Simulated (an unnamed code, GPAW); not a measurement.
# Ballistic transport through an Ir chain with a Sn atom bridging one bond, from relaxation to T(E), part 3 of 4

Aim: the conductance of an Ir chain with a Sn atom bridging one bond after relaxation, and whether geometry, basis or functional moves it most.

GPAW 26.7.0 and the unnamed code; unnamed-code plane waves; relaxation of the junction with the lead ends held (the session's first sound run).

So far. Step 2 (Relaxation): The relaxation lowered the energy of the cell by 0.672 eV.

### Step 3. Plane waves, PBE (continued)

Level of this step: unnamed-code plane waves; Landauer transmission by layers, zero bias (unnamed code).

Valence density in the ca plane at fractional y = 0.500, with atoms of Ir within 0.2 Å of it. It is the smooth field of the valence electrons, not physical close to the nuclei.

Values in e/Å³, 13 rows by 16 columns, each cell a mean:
```
0.0 0.0 0.0 0.0 0.0 0.0 0.0 0.0 0.0 0.0 0.0 0.0 0.0 0.0 0.0 0.0
0.0 0.0 0.0 0.0 0.0 0.0 0.0 0.0 0.0 0.0 0.0 0.0 0.0 0.0 0.0 0.0
0.0 0.0 0.0 0.0 0.0 0.0 0.0 0.0 0.0 0.0 0.0 0.0 0.0 0.0 0.0 0.0
0.0 0.0 0.0 0.0 0.1 0.1 0.0 0.1 0.1 0.1 0.1 0.1 0.1 0.0 0.0 0.0
0.3 0.2 0.3 0.3 0.6 1.1 0.2 0.5 0.2 0.3 0.4 0.4 1.3 0.3 0.3 0.2
4.0 1.3 2.9 2.4 2.0 3.8 1.0 4.9 0.9 2.6 3.6 1.2 4.4 0.9 3.9 1.3
7.5 2.5 5.5 4.7 1.0 1.6 1.4 7.5 1.4 4.2 5.6 0.7 1.9 1.0 7.5 2.5
2.2 0.7 1.6 1.3 0.2 0.2 0.3 1.6 0.4 0.9 1.2 0.2 0.2 0.3 2.2 0.7
0.1 0.1 0.1 0.1 0.0 0.0 0.0 0.1 0.1 0.1 0.1 0.0 0.0 0.0 0.1 0.1
0.0 0.0 0.0 0.0 0.0 0.0 0.0 0.0 0.0 0.0 0.0 0.0 0.0 0.0 0.0 0.0
0.0 0.0 0.0 0.0 0.0 0.0 0.0 0.0 0.0 0.0 0.0 0.0 0.0 0.0 0.0 0.0
0.0 0.0 0.0 0.0 0.0 0.0 0.0 0.0 0.0 0.0 0.0 0.0 0.0 0.0 0.0 0.0
0.0 0.0 0.0 0.0 0.0 0.0 0.0 0.0 0.0 0.0 0.0 0.0 0.0 0.0 0.0 0.0
```
Columns run along c (16.0 Å, from fractional 0.27 to 0.70 of the cell), rows up along a (9.0 Å). Atoms in or near the plane, at fractional coordinates: Ir at (0.28, 0.50), Ir at (0.34, 0.50), Ir at (0.47, 0.51), Ir at (0.53, 0.51), Ir at (0.66, 0.50).

T at the Fermi level is 3.28 of 6 open channels a spin, without spin-orbit coupling, which is large for these atoms.

### Step 4. Double-zeta polarised basis

The script solves lead and junction separately, takes H and S in the orbital basis, and joins semi-infinite leads through their self-energies; the dzp basis is the working standard.

This step: GPAW LCAO, PAW setups; Landauer transmission from Green's functions with principal layers (ASE), zero bias (GPAW 26.7.0).

run.py reads:

```python
import json
import numpy as np
from ase import Atoms
from ase.transport.calculators import TransportCalculator
from gpaw import GPAW, FermiDirac
from gpaw.lcao.tools import get_lcao_hamiltonian
from scipy.linalg import eigh

# The junction with lead layers at both ends, along the third cell vector
device = Atoms(
    ['Ir', 'Ir', 'Ir', 'Ir', 'Ir', 'Ir', 'Ir', 'Ir', 'Sn', 'Ir', 'Ir', 'Ir', 'Ir', 'Ir', 'Ir', 'Ir', 'Ir'],
    positions=[
        [4.50000, 4.50000, 1.15000],
        [4.50000, 4.50000, 3.45000],
        [4.50000, 4.50000, 5.75000],
        [4.50000, 4.50000, 8.05000],
        [4.50000, 4.50000, 10.35000],
        [4.50000, 4.50000, 12.65000],
        [5.03547, 5.01757, 14.88908],
        [4.58290, 4.57735, 17.20626],
        [6.18019, 6.13523, 18.49986],
        [4.58282, 4.57778, 19.79264],
        [5.03260, 5.01592, 22.10986],
        [4.50000, 4.50000, 24.35000],
        [4.50000, 4.50000, 26.65000],
        [4.50000, 4.50000, 28.95000],
        [4.50000, 4.50000, 31.25000],
        [4.50000, 4.50000, 33.55000],
        [4.50000, 4.50000, 35.85000]],
    cell=[[9.0, 0.0, 0.0], [0.0, 9.0, 0.0], [0.0, 0.0, 37.0]],
    pbc=True)

# One principal layer of the lead: the first 5 atoms of the device
lead = Atoms(
    ['Ir', 'Ir', 'Ir', 'Ir', 'Ir'],
    positions=[
        [4.50000, 4.50000, 1.15000],
        [4.50000, 4.50000, 3.45000],
        [4.50000, 4.50000, 5.75000],
        [4.50000, 4.50000, 8.05000],
        [4.50000, 4.50000, 10.35000]],
    cell=[[9.0, 0.0, 0.0], [0.0, 9.0, 0.0], [0.0, 0.0, 11.5]],
    pbc=True)

settings = dict(mode='lcao', basis='dzp', xc='PBE', h=0.2,
                occupations=FermiDirac(0.1), maxiter=250,
                mixer=dict(beta=0.1, nmaxold=8, weight=100.0),
                convergence=dict(density=0.0001))
energies = np.arange(-2, 2 + 1e-9, 0.025)
eta = 0.0001
n1, n2 = 1, 1
# k and -k transmit alike, so half of the mesh across the current serves
mesh = [(i, j) for i in range(n1) for j in range(n2) if (i, j) <= (-i % n1, -j % n2)]
weights = np.array([1 if (i, j) == (-i % n1, -j % n2) else 2 for i, j in mesh]) / (n1 * n2)

# [... helper functions left out ...]
fermi_lead = ground_state(lead, (1, 1, 10), 'lead.txt')
fermi_device = ground_state(device, (1, 1, 2), 'device.txt')
# [... loop over the mesh left out, but for ...]
        # Shift the lead onto the potential of the device's first layer
        shift = ((H[:, 0, 0] - H0[:, 0, 0]) / S0[0, 0]).real.mean()
# [...]
kT = 8.617333e-5 * 300
bias = [0.1, 0.2, 0.5, 1.0, 1.5, 2.0]
# [... integrals and printing left out ...]
```

Command:

```console
OMP_NUM_THREADS=1 OPENBLAS_NUM_THREADS=1 python run.py
```

Numbers of over 12 decimals in the logs are rounded to 6 here.

What it wrote:

```text
basis functions: device 455, principal layer 135
Fermi level: lead -3.8817 eV, device -3.6865 eV; lead shifted by -0.0035 eV
largest coupling past the next layer 1.48e-06 eV, largest misfit of the first layer 0.085 eV
  E-E_F (eV)   T (one spin)  [channel counts left out]
    -2.000    2.9274e+00
    -1.975    3.0315e+00
    -1.950    3.1518e+00
    -1.925    3.2565e+00
    -1.900    3.3254e+00
    -1.875    3.3774e+00
    -1.850    3.3530e+00
    -1.825    3.3316e+00
    -1.800    3.2968e+00
    -1.775    3.2535e+00
    -1.750    3.2043e+00
    -1.725    3.1507e+00
    -1.700    3.0945e+00
    -1.675    3.0367e+00
    -1.650    2.9790e+00
    -1.625    2.9234e+00
[...]
1.825    8.0498e-01
     1.850    7.8902e-01
     1.875    7.7037e-01
     1.900    7.4400e-01
     1.925    6.8831e-01
     1.950    6.5652e-01
     1.975    7.0247e-01
     2.000    7.4895e-01
conductance at 300 K: 3.2078 G0 a cell; thermopower 7.02 uV/K
current from the zero-bias T(E) at 0.1 V: 24.677 uA
current from the zero-bias T(E) at 0.2 V: 48.289 uA
current from the zero-bias T(E) at 0.5 V: 112.88 uA
current from the zero-bias T(E) at 1.0 V: 222.04 uA
current from the zero-bias T(E) at 1.5 V: 337.31 uA
current from the zero-bias T(E) at 2.0 V: 430.78 uA
```

This step gave:

| Item | Value |
| --- | --- |
| conductance | 3.208 G₀ |
| largest coupling past the next principal layer | 1.48e-6 eV |
| largest misfit of the first principal layer | 0.08497 eV |
| shift that aligns the lead | -0.003461 eV |
| basis functions of the junction | 455 |
| basis functions of a principal layer | 135 |
| transmission at the Fermi level (one spin) | 3.259 |

One spin. Table of transmission, zone mean by energy, zero at the Fermi level:

```
energy (eV)  transmission, zone mean
     -2.000                     2.93
     -1.900                     3.33
     -1.875                     3.38
     -1.800                     3.30
     -1.700                     3.09
     -1.600                     2.87
     -1.500                     2.75
     -1.400                     2.71
     -1.300                     2.94
     -1.200                     3.34
     -1.175                     3.37
     -1.100                     3.13
     -1.000                     2.98
     -0.900                     3.44
     -0.800                     3.99
     -0.700                     4.17
     -0.600                     4.11
     -0.500                     3.91
     -0.400                     3.65
     -0.300                     3.48
     -0.200                     3.39
     -0.100                     3.35
      0.000                     3.26
      0.100                     2.31
      0.200                     2.02
      0.300                     1.98
      0.400                     2.02
      0.500                     2.03
      0.600                     1.95
      0.700                     1.76
      0.800                     1.46
      0.900                     1.07
      1.000                     1.15
      1.100                     1.20
      1.200                     1.25
      1.300                     1.31
      1.400                     1.42
      1.500                     1.68
      1.550                     1.83
      1.600                     1.69
      1.700                    0.972
      1.800                    0.821
      1.900                    0.744
      2.000                    0.749
```

Not self-consistent under bias; the bias window is split evenly. Table of current through one cell, from the zero-bias transmission by bias:

```
bias (V)  current through one cell, from the zero-bias transmission (μA)
   0.100                                                            24.7
   0.200                                                            48.3
   0.500                                                             113
   1.000                                                             222
   1.500                                                             337
   2.000                                                             431
```

Transmission of the three most open eigenchannels against energy, zero at the Fermi level:

```
energy (eV)  channel 1  channel 2  channel 3
     -2.000      0.992      0.834      0.745
     -1.900      0.964      0.853      0.808
     -1.800      0.993      0.884      0.842
     -1.700      0.995      0.861      0.718
     -1.600      0.987      0.875      0.540
     -1.500      0.993      0.895      0.635
     -1.400      0.982      0.928      0.740
     -1.300      0.981      0.972      0.800
     -1.200      0.994      0.975      0.884
     -1.100      0.985      0.895      0.529
     -1.000      0.978      0.852      0.456
     -0.900      0.969      0.817      0.592
     -0.800      0.986      0.862      0.789
     -0.700      0.992      0.984      0.833
     -0.600      0.996      0.928      0.856
     -0.500      0.977      0.902      0.834
     -0.400      0.960      0.939      0.785
     -0.300      0.985      0.943      0.779
     -0.200      0.989      0.951      0.779
     -0.100      0.984      0.958      0.788
      0.000      0.965      0.950      0.795
      0.100      0.974      0.499      0.476
      0.200      0.661      0.654      0.560
      0.300      0.713      0.687      0.520
      0.400      0.866      0.694      0.429
      0.500      0.973      0.688      0.352
      0.600      0.995      0.664      0.281
      0.700      0.933      0.609      0.215
      0.800      0.823      0.491      0.143
      0.900      0.708      0.324     0.0430
      1.000      0.611      0.504     0.0302
      1.100      0.635      0.543     0.0232
      1.200      0.724      0.507     0.0186
      1.300      0.781      0.514     0.0151
      1.400      0.816      0.594     0.0123
      1.500      0.834      0.833    0.00974
      1.600      0.848      0.839    0.00732
      1.700      0.832      0.135    0.00488
      1.800      0.808     0.0105    0.00242
      1.900      0.744     3.9e-4     7.8e-5
      2.000      0.749     2.1e-7    6.5e-12
```

At the Fermi level T is 3.26 against 3.28 in plane waves. Couplings past the next layer reach 1.5e-6 eV, small enough to drop; the matrix elements of the cell's first layer differ from the bulk lead's by up to 0.085 eV. That layer keeps its own values in the calculation, and only beyond it is the lead taken as perfect. The Fermi levels of lead and junction count from different zeros of potential, one for each periodic cell; with both set to zero, the small remaining shift is what aligns them. Without spin-orbit coupling, which is large for these atoms, channel counts and T are those of the scalar-relativistic bands. By hand: G = 3.208 × 77.48 μS = 249 μS, a resistance of 4.02 kΩ; at 0.1 V a linear junction would pass 24.9 μA, and the integral over the bias window gives 24.7 μA.

### Step 5. GPAW, szp: basis = "szp(dzp)"

One radial function a shell plus polarisation makes the matrices smaller; the question is what that costs.

Edit run.py of step 4 so:

```diff
@@ -44,3 +44,3 @@
 
-settings = dict(mode='lcao', basis='dzp', xc='PBE', h=0.2,
+settings = dict(mode='lcao', basis='szp(dzp)', xc='PBE', h=0.2,
                 occupations=FermiDirac(0.1), maxiter=250,
```

What it wrote:

```text
basis functions: device 254, principal layer 75
Fermi level: lead -3.5970 eV, device -3.4243 eV; lead shifted by 0.0006 eV
largest coupling past the next layer 1.48e-06 eV, largest misfit of the first layer 0.072 eV
  E-E_F (eV)   T (one spin)  [channel counts left out]
    -2.000    3.2060e+00
    -1.975    3.2394e+00
    -1.950    3.2604e+00
[...]
1.975    9.0907e-01
     2.000    9.5408e-01
conductance at 300 K: 3.1938 G0 a cell; thermopower 6.269 uV/K
current from the zero-bias T(E) at 0.1 V: 24.592 uA
current from the zero-bias T(E) at 0.2 V: 48.195 uA
current from the zero-bias T(E) at 0.5 V: 111.88 uA
current from the zero-bias T(E) at 1.0 V: 219.73 uA
current from the zero-bias T(E) at 1.5 V: 332.88 uA
current from the zero-bias T(E) at 2.0 V: 422.3 uA
```

Numbers from this step:

```yaml
conductance: 3.194 G₀
largest_misfit_of_the_first_principal_layer: 0.07180 eV
shift_that_aligns_the_lead: 6.48e-4 eV
basis_functions_of_the_junction: 254
basis_functions_of_a_principal_layer: 75
transmission_at_the_fermi_level_one_spin: 3.236
```

The conductance, 3.19 G₀, lies 0.4 % below that of the dzp run.

### Step 6. GPAW, sz: basis = "sz(dzp)"

One function for each valence shell of the setup, as for a first survey of a large system.

Edit run.py of step 5 so:

```diff
@@ -44,3 +44,3 @@
 
-settings = dict(mode='lcao', basis='szp(dzp)', xc='PBE', h=0.2,
+settings = dict(mode='lcao', basis='sz(dzp)', xc='PBE', h=0.2,
                 occupations=FermiDirac(0.1), maxiter=250,
```

What it wrote:

```text
basis functions: device 201, principal layer 60
Fermi level: lead -3.6006 eV, device -3.4223 eV; lead shifted by 0.0022 eV
largest coupling past the next layer 1.47e-06 eV, largest misfit of the first layer 0.037 eV
  E-E_F (eV)   T (one spin)  [channel counts left out]
    -2.000    3.1671e+00
    -1.975    3.1645e+00
    -1.950    3.1552e+00
[...]
1.975    9.0516e-01
     2.000    9.5258e-01
conductance at 300 K: 3.1623 G0 a cell; thermopower 6.052 uV/K
current from the zero-bias T(E) at 0.1 V: 24.362 uA
current from the zero-bias T(E) at 0.2 V: 47.791 uA
current from the zero-bias T(E) at 0.5 V: 110.6 uA
current from the zero-bias T(E) at 1.0 V: 217.62 uA
current from the zero-bias T(E) at 1.5 V: 329.1 uA
current from the zero-bias T(E) at 2.0 V: 416.87 uA
```

This step gave:

| Property | Result |
| --- | --- |
| conductance | 3.162 G₀ |
| largest coupling past the next principal layer | 1.47e-6 eV |
| largest misfit of the first principal layer | 0.03676 eV |
| shift that aligns the lead | 0.002173 eV |
| basis functions of the junction | 201 |
| basis functions of a principal layer | 60 |
| transmission at the Fermi level (one spin) | 3.200 |

The conductance, 3.16 G₀, lies 1.4 % below that of the dzp run.

### Step 7. revPBE in the dzp basis: xc = "revPBE"

Back in the dzp basis, the functional changes from PBE to revPBE, to set the spread between functionals beside that between bases.

Edit run.py of step 6 so:

```diff
@@ -44,3 +44,3 @@
 
-settings = dict(mode='lcao', basis='sz(dzp)', xc='PBE', h=0.2,
+settings = dict(mode='lcao', basis='dzp', xc='revPBE', h=0.2,
                 occupations=FermiDirac(0.1), maxiter=250,
```

What it wrote:

```text
basis functions: device 455, principal layer 135
Fermi level: lead -3.7953 eV, device -3.5992 eV; lead shifted by -0.0035 eV
largest coupling past the next layer 1.47e-06 eV, largest misfit of the first layer 0.087 eV
  E-E_F (eV)   T (one spin)  [channel counts left out]
    -2.000    2.9159e+00
    -1.975    2.9843e+00
    -1.950    3.1006e+00
[...]
1.975    6.8285e-01
     2.000    7.2717e-01
conductance at 300 K: 3.199 G0 a cell; thermopower 7.269 uV/K
current from the zero-bias T(E) at 0.1 V: 24.602 uA
current from the zero-bias T(E) at 0.2 V: 48.133 uA
current from the zero-bias T(E) at 0.5 V: 112.6 uA
current from the zero-bias T(E) at 1.0 V: 221.42 uA
current from the zero-bias T(E) at 1.5 V: 336.54 uA
current from the zero-bias T(E) at 2.0 V: 430.24 uA
```

Numbers from this step:

```yaml
conductance: 3.199 G₀
largest_misfit_of_the_first_principal_layer: 0.08681 eV
shift_that_aligns_the_lead: -0.003462 eV
basis_functions_of_the_junction: 455
basis_functions_of_a_principal_layer: 135
transmission_at_the_fermi_level_one_spin: 3.253
```

One spin. Transmission, zone mean against energy, zero at the Fermi level:

```
energy (eV)  transmission, zone mean
     -2.000                     2.92
     -1.900                     3.30
     -1.850                     3.34
     -1.800                     3.29
     -1.700                     3.08
     -1.600                     2.84
     -1.500                     2.71
     -1.400                     2.69
     -1.300                     2.94
     -1.200                     3.34
     -1.175                     3.36
     -1.100                     3.12
     -1.000                     2.99
     -0.900                     3.46
     -0.800                     4.00
     -0.700                     4.17
     -0.600                     4.10
     -0.500                     3.89
     -0.400                     3.63
     -0.300                     3.46
     -0.200                     3.38
     -0.100                     3.34
      0.000                     3.25
      0.100                     2.32
      0.200                     2.02
      0.300                     1.98
      0.400                     2.01
      0.500                     2.03
      0.600                     1.95
      0.700                     1.76
      0.800                     1.46
      0.900                     1.07
      1.000                     1.14
      1.100                     1.19
      1.200                     1.23
      1.300                     1.29
      1.400                     1.38
      1.500                     1.59
      1.575                     1.83
      1.600                     1.82
      1.700                     1.05
      1.800                    0.826
      1.900                    0.739
      2.000                    0.727
```

The conductance, 3.20 G₀, lies 0.3 % below that of the dzp run.

### Step 8. The structure as built: geometry = "as built"

The dzp basis with PBE on the structure as first built shows what the relaxation was worth.

Edit run.py of step 7 so:

```diff
@@ -18,7 +18,7 @@
         [4.50000, 4.50000, 12.65000],
-        [5.03547, 5.01757, 14.88908],
-        [4.58290, 4.57735, 17.20626],
-        [6.18019, 6.13523, 18.49986],
-        [4.58282, 4.57778, 19.79264],
-        [5.03260, 5.01592, 22.10986],
+        [4.50000, 4.50000, 14.95000],
+        [4.50000, 4.50000, 17.25000],
+        [6.66899, 4.50000, 18.50000],
+        [4.50000, 4.50000, 19.75000],
+        [4.50000, 4.50000, 22.05000],
         [4.50000, 4.50000, 24.35000],
@@ -44,3 +44,3 @@
 
-settings = dict(mode='lcao', basis='dzp', xc='revPBE', h=0.2,
+settings = dict(mode='lcao', basis='dzp', xc='PBE', h=0.2,
                 occupations=FermiDirac(0.1), maxiter=250,
```

What it wrote:

```text
basis functions: device 455, principal layer 135
Fermi level: lead -3.8817 eV, device -3.6738 eV; lead shifted by -0.0196 eV
largest coupling past the next layer 1.48e-06 eV, largest misfit of the first layer 0.067 eV
  E-E_F (eV)   T (one spin)  [channel counts left out]
    -2.000    3.4021e+00
    -1.975    3.4845e+00
    -1.950    3.5343e+00
[...]
1.975    9.8398e-01
     2.000    9.8400e-01
conductance at 300 K: 3.9763 G0 a cell; thermopower 6.65 uV/K
current from the zero-bias T(E) at 0.1 V: 30.709 uA
current from the zero-bias T(E) at 0.2 V: 60.958 uA
current from the zero-bias T(E) at 0.5 V: 149.77 uA
current from the zero-bias T(E) at 1.0 V: 293.52 uA
current from the zero-bias T(E) at 1.5 V: 437.51 uA
current from the zero-bias T(E) at 2.0 V: 585.61 uA
```

This step gave:

```
conductance                                    : 3.976 G₀
largest coupling past the next principal layer : 1.48e-6 eV
largest misfit of the first principal layer    : 0.06713 eV
shift that aligns the lead                     : -0.01964 eV
transmission at the Fermi level (one spin)     : 4.026
```

The conductance, 3.98 G₀, lies 24 % above that of the dzp run.

### Step 9. All levels side by side

Times are wall times on the hardware named with each run. Results by setting:

```
no.         run  conductance (G₀)     time  memory (GiB)
  1      pw PBE             3.194  2.9 min           4.7
  2         dzp             3.208        -             -
  3         szp             3.194        -             -
  4          sz             3.162        -             -
  5  dzp revPBE             3.199        -             -
  6     asbuilt             3.976        -             -
```

(Continued in part 4 of 4.)

[Logs are printed without paths, hosts, clocks, repeated set-up lines and the standing remarks that a program may print on its own settings, such as how far it seeks lower states.]

[Hosts, paths, dates, database ids (printed as entryN), source tags and the programs' standing remarks are cut or masked in the printed files.]
